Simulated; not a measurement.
# LiBeF3 (model cell, started as cubic perovskite with Be in the octahedra), mode at Γ of 208.5i cm⁻¹, pattern of space group no. 160: energy from the parent against largest atomic shift, fitted and tested on a withheld row

System: LiBeF3 (model cell, started as cubic perovskite with Be in the octahedra), mode at Γ of 208.5i cm⁻¹, pattern of space group no. 160, 1 Li, 1 Be and 3 F in the cell. Cell as run: a = 3.497, b = 3.497, c = 3.497 Å, angles 90.0, 90.0, 90.0°, 5 atoms. From the study “LiBeF3 (model cell, started as cubic perovskite with Be in the octahedra): following an unstable mode”.

Method: DFT PBE, scalar-relativistic, plane waves, PAW; PAW set soft_1. Settings shared by all rows: cutoff 420 eV. Each path keeps the symmetry of its pattern, so a lower phase may lie along a pattern not tried. An optical mode within 15 cm⁻¹ of zero is at the mercy of small errors in the force constants, and even its sign is uncertain. The starting cell was built on a prototype and not taken from a measurement, so the phase need not exist.

The table, with one value held back:

| largest atomic shift (Å) | energy from the parent (meV/atom) |
| --- | --- |
| 0 | 0.00 |
| 0.04 | -0.24 |
| 0.08 | -0.94 |
| 0.14 | -2.82 |
| 0.22 | ? |
| 0.32 | -12.97 |
| 0.45 | -21.35 |
| 0.6 | -25.64 |

Q: Choose a law, fit it, and give the withheld energy from the parent (largest atomic shift = 0.22 Å).

**Law.** Measured from the parent, where it is zero, the energy is expanded in even powers of the amplitude, as for a mode whose two signs are alike. In symbols, E = c2 u² + c4 u⁴ + c6 u⁶, with energy from the parent in meV/atom.

**Fit.** Least squares on 6 rows gives c2 = -147.964, c4 = 206.001 and c6 = 19.9171.

| largest atomic shift (Å) | computed | fit | computed − fit |
| --- | --- | --- | --- |
| 0.04 | -0.24 | -0.236 | -0.004 |
| 0.08 | -0.94 | -0.939 | -0.001 |
| 0.14 | -2.82 | -2.821 | 0.001 |
| 0.32 | -12.97 | -12.970 | 0.000 |
| 0.45 | -21.35 | -21.350 | 0.000 |
| 0.6 | -25.64 | -25.640 | 0.000 |

The quadratic term is negative, so the parent is unstable along this mode; the fit's minimum lies at u = 0.585 Å, 25.7 meV/atom down.

**Prediction.** At largest atomic shift = 0.22 Å the law predicts -6.677 meV/atom. The computed value is -6.68 meV/atom, within one unit of its last digit of the prediction. The row lies between fitted rows, so this is an interpolation. The miss is of the size of the rounding of the printed values.

Wall times in the study that this comes from, which may hold more runs than are used here (PBE, LiBeF3, 5 atoms, cutoff 420 eV), all on 4 threads of Arm Neoverse V1, shared host:

| run | k-mesh | q-mesh | runs | wall time |
| --- | --- | --- | --- | --- |
| SCF | 6×6×6 | – | 1 | 0.46 s |
| cell relaxation | 6×6×6 | – | 2 | 2.2 to 4.4 s each |
| cell relaxation | 8×8×8 | – | 2 | 1.2 to 42 s each |
| DFPT phonons | 8×8×8 | – | 1 | 18 s |
| DFPT phonons | 8×8×8 | 4×4×4 | 1 | 3.8 min |
| SCF | 8×8×8 | – | 16 | 0.6 to 2 s each |
| DFPT phonons | 6×6×6 | – | 1 | 31 s |

[Hosts, paths, dates, database ids (printed as entryN), source tags and the programs' standing remarks are cut or masked in the printed files.]
